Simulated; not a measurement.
Two G0W0 runs on WSSe/WSSe (bilayer of trigonal-prismatic sheets).

The cell holds 6 atoms: 2 W, 2 S and 2 Se. Cell: a = 3.221 Å, b = 3.221 Å, c = 42.000 Å, α = 90.0°, β = 90.0°, γ = 120.0°. Regions: layer 1 (WSSe), 3 atoms (1 W, 1 S and 1 Se); layer 2 (WSSe), 3 atoms (1 W, 1 S and 1 Se). Vacuum lies along c.

```xyz
6
Lattice="3.2206 0.0000 0.0000 -1.6103 2.7891 0.0000 0.0000 0.0000 42.0000" Properties=species:S:1:pos:R:3
W     0.0000    1.8594   18.0238
S     1.6103    0.9297   19.5624
Se    1.6103    0.9297   16.3054
W     1.6103    0.9297   23.9769
S     0.0000    0.0000   22.4372
Se    0.0000    0.0000   25.6946
```

The structure was relaxed with PBE-D3(BJ). The runs that relaxed it are not among those shown. Spin-orbit coupling is left out unless a run names it.

The first (start PBE, 6×6×1 mesh, 556 empty bands, screening to 75 eV, PAW set soft_1 files; 4 threads of Arm Neoverse V1, shared host) gave, on its mesh: starting gap 1.03 eV, G0W0 gap 1.50 eV, mean of 1 + 4πα/V (set by the cell height) 3.91, 11 min.

The second gave: starting gap 1.03 eV, G0W0 gap 1.44 eV, mean of 1 + 4πα/V (set by the cell height) 3.94, 1.9 min.

Q: What was changed in the input? Choose among start, files, mesh, bands and cutoff, frequency model or another key.

Changed: empty bands from 556 to 224 and screening cutoff (eV) from 75.0 to 41. The starting gap stayed, which rules out the functional and points to the GW step. Other changes could give like numbers; this is the one that was made.

Limits: not at the basis limit; coarse mesh for a sheet; no spin-orbit coupling.

[Paths, hosts, dates, memory and timing lines, banners, echoed tables and standing remarks are left out of the program output.]

[Logs are printed without paths, hosts, clocks, repeated set-up lines and the standing remarks that a program may print on its own settings, such as how far it seeks lower states.]

[Runs of the session that timed out or met a known fault of the program may be left out.]

[Cells called generated may have been cut or substituted from an entry of the Crystallography Open Database or the Materials Project.]

[Hosts, paths, dates, database ids (printed as entryN), source tags and the programs' standing remarks are cut or masked in the printed files.]
